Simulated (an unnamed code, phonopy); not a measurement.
## TaSb (hypothetical): pressure against volume, fitted and tested on a withheld row

System: TaSb (hypothetical), 1 Ta and 1 Sb in the cell, space group P-6m2. From the study “TaSb (hypothetical, P-6m2): phonons against volume”.

Method: DFT PBE, scalar-relativistic, plane waves, PAW (unnamed code). Settings shared by all rows: cutoff 420 eV.

Computed values, one withheld:

| volume (Å³/atom) | pressure (GPa) |
| --- | --- |
| 20.635 | 4.038 |
| 20.954 | 1.942 |
| 21.274 | 0.000 |
| 21.593 | ? |
| 21.912 | -3.455 |
| 22.337 | -5.466 |

What pressure should the row at volume = 21.593 Å³/atom hold? Fit a suitable law to the other rows.

**Law.** The bulk modulus is B = −dP/d ln V, and it changes with volume, so the pressure is fitted as a parabola in u = ln(V/21.593). In symbols, P = c0 + c1 u + c2 u², with pressure in GPa.

**Fit.** Least squares on 5 rows gives c0 = -1.7977, c1 = -116.926 and c2 = 256.122.

```
volume (Å³/atom)          u  computed      fit  computed − fit
          20.635  -0.045381     4.038   4.0359          0.0021
          20.954   -0.03004     1.942   1.9458         -0.0038
          21.274  -0.014884     0.000  -0.0007          0.0007
          21.912   0.014665    -3.455  -3.4574          0.0024
          22.337   0.033875    -5.466  -5.4647         -0.0013
```

At V = 21.593, where u = 0, the slope gives B = −dP/d ln V = 117 GPa. The fit crosses zero pressure at u = -0.0149, V = 21.27 Å³/atom.

**Prediction.** At volume = 21.593 Å³/atom, u = 0, so the law predicts -1.7977 GPa. The computed value is -1.796 GPa, 0.0017 above the prediction (0.1 % of it). The row lies between fitted rows, so this is an interpolation. The miss is smaller than the rms residual of the fit, 0.0023.

Wall times in the study that this comes from, which may hold more runs than are used here (unnamed code, PBE, TaSb, 2 atoms, cutoff 420 eV), all on 4 threads of Intel Xeon Platinum 8559C (Emerald Rapids), shared host:

| run | k-mesh | q-mesh | runs | wall time |
| --- | --- | --- | --- | --- |
| SCF | 6×6×6 | – | 1 | 0.46 s |
| cell relaxation | 9×9×6 | – | 1 | 7.1 s |
| cell relaxation | 15×15×12 | – | 7 | 7.2 to 11 s each |
| DFPT phonons | 15×15×12 | 3×3×4 | 6 | 5 to 6.2 min each |

[Logs are printed without paths, hosts, clocks, repeated set-up lines and the standing remarks that a program may print on its own settings, such as how far it seeks lower states.]

[Hosts, paths, dates, database ids (printed as entryN), source tags and the programs' standing remarks are cut or masked in the printed files.]

[A step with changed settings may run another functional than the one named; its input shows which.]
